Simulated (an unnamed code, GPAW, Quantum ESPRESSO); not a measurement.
# Photoemission of NH bridging a bond of graphene in every 8 sites, part 4 of 9

Aim: core-level components, unfolded bands and work function of NH bridging a bond of graphene in every 8 sites.

unnamed code, Quantum ESPRESSO 7.5 and GPAW 26.7.0; DFT, PBEsol, plane-wave PAW, default files, scalar-relativistic (the session's first sound run).

So far, work function, upper face (eV): step 2 (the plain sheet) 4.34; step 3 (relaxation) 4.49.

### Step 4. Bands, DOS and potential (continued)

Shapes are the site's partial DOS without matrix elements, which overweights lines from ligand s bands. Intensity against emission energy less the core level's binding energy, zero at the top of the filled bands on the mesh; read off at these points; 7 of 8 lines; values in % of the unpolarised maximum:

| emission energy less the core level's binding energy (eV) | N K | N K, E along x | N K, E along y | N K, E along z | C K | C K, E along x | C K, E along y |
| --- | --- | --- | --- | --- | --- | --- | --- |
| -23.0 | 1.30 | 0.287 | 0.454 | 3.17 | 1.85 | 2.50 | 2.03 |
| -22.0 | 3.15 | 0.457 | 0.867 | 8.14 | 3.81 | 5.16 | 3.94 |
| -21.0 | 5.47 | 0.689 | 1.41 | 14.3 | 6.54 | 8.92 | 6.67 |
| -20.0 | 3.24 | 0.689 | 1.10 | 7.92 | 5.34 | 7.38 | 5.99 |
| -19.0 | 1.95 | 1.01 | 1.23 | 3.61 | 6.97 | 9.88 | 8.72 |
| -18.0 | 2.10 | 1.69 | 1.92 | 2.69 | 12.5 | 17.9 | 16.4 |
| -17.0 | 1.95 | 1.81 | 2.05 | 2.00 | 14.4 | 20.5 | 19.6 |
| -16.0 | 2.44 | 2.59 | 2.85 | 1.89 | 17.4 | 24.7 | 23.8 |
| -15.0 | 3.73 | 4.04 | 4.50 | 2.65 | 22.1 | 31.1 | 29.7 |
| -14.0 | 5.56 | 4.91 | 6.38 | 5.40 | 23.6 | 31.4 | 32.8 |
| -13.0 | 8.22 | 6.10 | 8.67 | 9.90 | 29.2 | 37.9 | 42.8 |
| -12.0 | 12.1 | 7.58 | 11.0 | 17.8 | 32.6 | 45.4 | 46.3 |
| -11.0 | 15.0 | 9.43 | 13.3 | 22.3 | 35.5 | 51.0 | 50.1 |
| -10.0 | 17.3 | 11.7 | 15.4 | 24.8 | 40.9 | 58.1 | 57.2 |
| -9.0 | 21.8 | 16.2 | 19.1 | 30.0 | 50.6 | 68.7 | 68.6 |
| -8.0 | 28.4 | 22.7 | 26.4 | 36.1 | 64.7 | 78.4 | 80.0 |
| -7.0 | 32.9 | 34.8 | 30.8 | 33.1 | 95.6 | 97.1 | 101 |
| -6.0 | 41.8 | 64.0 | 38.1 | 23.5 | 96.7 | 90.6 | 90.9 |
| -5.4 | 47.9 | 76.6 | 44.7 | 22.4 | 97.8 | 86.3 | 84.4 |
| -5.0 | 43.6 | 67.2 | 43.4 | 20.0 | 92.3 | 77.4 | 78.0 |
| -4.0 | 34.3 | 41.0 | 48.6 | 13.3 | 60.5 | 47.2 | 50.4 |
| -3.0 | 85.5 | 84.9 | 127 | 44.7 | 59.3 | 29.1 | 32.2 |
| -2.6 | 99.5 | 79.7 | 149 | 70.1 | 55.7 | 25.6 | 28.4 |
| -2.4 | 93.3 | 70.4 | 138 | 71.1 | 52.3 | 23.3 | 25.4 |
| -2.0 | 62.7 | 47.8 | 89.6 | 50.6 | 42.5 | 15.7 | 16.9 |
| -1.0 | 27.6 | 38.1 | 25.3 | 19.4 | 34.5 | 6.28 | 4.79 |
| 0.0 | 7.61 | 9.68 | 6.52 | 6.62 | 10.1 | 2.89 | 2.36 |
| 1.0 | 1.49 | 1.62 | 1.74 | 1.12 | 1.88 | 1.37 | 1.38 |

The broadened DOS, unweighted empty DOS by E, zero at the top of the filled bands on the mesh; read off at these points:

| E (eV) | broadened DOS, unweighted empty DOS (states/eV/cell) |
| --- | --- |
| -0.95 | 0 |
| -0.65 | 4.0e-5 |
| -0.25 | 0.0111 |
| -0.05 | 0.0651 |
| 0.05 | 0.128 |
| 0.35 | 0.526 |
| 0.75 | 1.25 |
| 0.85 | 1.31 |
| 1.05 | 1.22 |
| 1.35 | 0.889 |
| 1.75 | 0.638 |
| 2.05 | 0.556 |
| 2.35 | 0.790 |
| 2.75 | 0.981 |
| 3.05 | 0.863 |
| 3.35 | 1.21 |
| 3.75 | 2.94 |
| 3.95 | 3.37 |
| 4.05 | 3.28 |
| 4.35 | 2.71 |
| 4.75 | 3.02 |
| 5.05 | 3.49 |
| 5.35 | 3.45 |
| 5.75 | 3.54 |
| 6.05 | 3.97 |

The spectra weight each projected shell by its atomic cross section (Dirac–Hartree–Slater) and angular factor, for linear light with the analyser at 0° from the polarisation. Broadening, on top of any smearing of the DOS itself: a Gaussian of 0.45 eV and a Lorentzian of 0.2 eV plus 0.08 times the binding energy (full widths), Fermi edge at 20 K. Each atom is damped by exp[−depth/(λ cos θ)], θ = 60° from the normal, λ from the universal curve. Curves are cut 10 eV under the photon energy, above any shell that the free atom's threshold puts out of reach, or at the lower edge of the window: 10.5 eV at 21.2 eV, 23.2 eV at 40.8 eV, 23.2 eV at 1486.7 eV, 23.2 eV at 5950 eV and 23.2 eV at 8047.8 eV. Dipole terms alone, which is rough above 3 keV; no background, satellites or final-state effects.

Share of each shell in the spectrum's area (%), by photon energy:

| shell | 21.2 eV | 40.8 eV | 1486.7 eV | 5950 eV | 8047.8 eV |
| --- | --- | --- | --- | --- | --- |
| H 1s | 1.9 | 1.5 | 0.1 | 0.0 | 0.0 |
| N 2s | 0.0 | 4.7 | 28.4 | 30.1 | 30.3 |
| N 2p | 19.5 | 26.4 | 1.8 | 0.4 | 0.3 |
| C 2s | 1.4 | 12.7 | 66.6 | 68.8 | 68.9 |
| C 2p | 77.2 | 54.8 | 3.2 | 0.7 | 0.5 |

Cross sections used, in Mb an electron:

| shell | 21.2 eV | 40.8 eV | 1486.7 eV | 5950 eV | 8047.8 eV |
| --- | --- | --- | --- | --- | --- |
| H 1s | 1.9 | 0.29 | 3.0e-6 | 2.7e-8 | 9.6e-9 |
| N 2s | - | 0.52 | 5.8e-4 | 1.0e-5 | 4.1e-6 |
| N 2p | 3.1 | 1.3 | 2.8e-5 | 1.2e-7 | 3.6e-8 |
| C 2s | 0.58 | 0.56 | 3.1e-4 | 5.1e-6 | 2.0e-6 |
| C 2p | 2.7 | 0.84 | 9.8e-6 | 4.0e-8 | 1.2e-8 |

States with weight above 0.08 nearest the zero at K of the zone, within the window kept, -9.9 to 4.0 eV (levels that the program groups as degenerate share a row):

| E (eV) | weight, total | spin |
| --- | --- | --- |
| -9.01 | 0.19 | down |
| -9.01 | 0.19 | up |
| -3.40 | 0.36 | down |
| -3.40 | 0.36 | up |
| -2.72 | 0.27 | down |
| -2.72 | 0.27 | up |
| -1.24 | 0.63 | down |
| -1.24 | 0.63 | up |
| 1.44 | 0.68 | down |
| 1.44 | 0.68 | up |

States with weight above 0.08 nearest the zero at Γ of the zone, within the window kept, -9.9 to 4.0 eV (levels that the program groups as degenerate share a row):

| E (eV) | weight, total | spin |
| --- | --- | --- |
| -3.51 | 0.50 | down |
| -3.51 | 0.50 | up |
| -3.47 | 0.56 | down |
| -3.47 | 0.56 | up |
| -2.41 | 0.37 | down |
| -2.41 | 0.37 | up |
| -1.95 | 0.43 | down |
| -1.95 | 0.43 | up |
| 0.59 | 0.13 | down |
| 0.59 | 0.13 | up |

States with weight above 0.08 nearest the zero at M of the zone, within the window kept, -9.9 to 4.0 eV (levels that the program groups as degenerate share a row):

| E (eV) | weight, total | spin |
| --- | --- | --- |
| -3.51 | 0.14 | down |
| -3.51 | 0.14 | up |
| -2.41 | 0.11 | down |
| -2.41 | 0.11 | up |
| -0.91 | 0.60 | down |
| -0.91 | 0.60 | up |
| 0.59 | 0.65 | down |
| 0.59 | 0.65 | up |
| 3.88 | 0.18 | down |
| 3.88 | 0.18 | up |

The largest force component on a free atom is 0.108 eV/Å, so the geometry isn't quite at rest for these settings. The starting moments died away, so the state found is non-magnetic.

Run time: 50 s on 8 threads of Intel Xeon Platinum 8259CL at 2.50GHz (Skylake/Cascade Lake), shared host (unnamed code, SCF, states at listed k-points, fields at the nuclei and DOS, PBEsol, spin-polarised, HC8N, 10 atoms, k-mesh 12×12×1, cutoff 420 eV).

(Continued in part 5 of 9.)

[Hosts, paths, dates, database ids (printed as entryN), source tags and the programs' standing remarks are cut or masked in the printed files.]

[Maps of the electrostatic potential energy from the unnamed code leave out the sawtooth potential of an applied field or a dipole correction, so their vacuum need not be flat; work functions include it.]
